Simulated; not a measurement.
# 1T-VSe2 bilayer, AA: dipole of the cell against applied field, fitted and tested on a withheld row

System: 1T-VSe2 bilayer, AA, 4 Se and 2 V in the cell. Cell as run: a = 3.284, b = 3.284, c = 27.193 Å, angles 90.0, 90.0, 120.0°, 6 atoms. From the study “1T-VSe2 bilayer (AA) in a perpendicular field”.

Method: plane-wave DFT, PBE-D3(BJ), built-in PAW; response to a field along the normal, atoms held. The program's warnings: xc potential rough in thin density. There is no gap over 0.03 eV, with or without the field. Spin-orbit coupling is left out.

The table, with one value held back:

```csv
applied field (V/Å),dipole of the cell (e·Å)
-0.3,-0.1777
-0.1,-0.0592
0,0.0000
0.1,?
0.5,0.2963
```

**Question.** Choose a law, fit it, and give the withheld dipole of the cell (applied field = 0.1 V/Å).

**Law.** In a weak field the induced dipole is proportional to the field, so the points should lie on a straight line whose intercept is the permanent dipole. In symbols, p = c0 + c1 F, with dipole of the cell in e·Å.

**Fit.** Least squares on 4 rows: the means are 0.025 for F and 0.01485 for the value; the sums about the means are Sxx = 0.3475 and Sxy = 0.205895. So c1 = Sxy/Sxx = 0.592504 and c0 = 0.01485 − c1 × 0.025 = 3.7410e-5.

```csv
applied field (V/Å),computed,fit,computed − fit
-0.3,-0.1777,-0.17771,0.00001
-0.1,-0.0592,-0.05921,0.00001
0,0.0000,0.00004,-0.00004
0.5,0.2963,0.29629,0.00001
```

The slope, 0.593 e Å²/V, is the response of the cell; times 14.40 eV Å it is a polarisability volume α of 8.53 Å³. Over the cell's area of 9.341 Å², 4πα/A = 11.5 Å, which in a slab model is d (1 − 1/ε).

**Prediction.** At applied field = 0.1 V/Å the law predicts 0.05929 e·Å. The computed value is 0.0592 e·Å, 0.00009 below the prediction. The row lies between fitted rows, so this is an interpolation. The miss is 4.1 times the rms residual of the fit, 0.00002.

Wall times in the study that this comes from, which may hold more runs than are used here (PBE-D3(BJ), spin-polarised, VSe2, 6 atoms, k-mesh 18×18×1, cutoff 420 eV), all on 4 threads of Intel Xeon Platinum 8488C (Sapphire Rapids), shared host:

| run | runs | wall time |
| --- | --- | --- |
| SCF, bands and DOS | 2 | 46 to 49 s each |
| SCF and bands | 3 | 36 to 39 s each |

[Logs are printed without paths, hosts, clocks, repeated set-up lines and the standing remarks that a program may print on its own settings, such as how far it seeks lower states.]

[Hosts, paths, dates, database ids (printed as entryN), source tags and the programs' standing remarks are cut or masked in the printed files.]

[Maps of the electrostatic potential energy from the program leave out the sawtooth potential of an applied field or a dipole correction, so their vacuum need not be flat; planar profiles and work functions include it.]
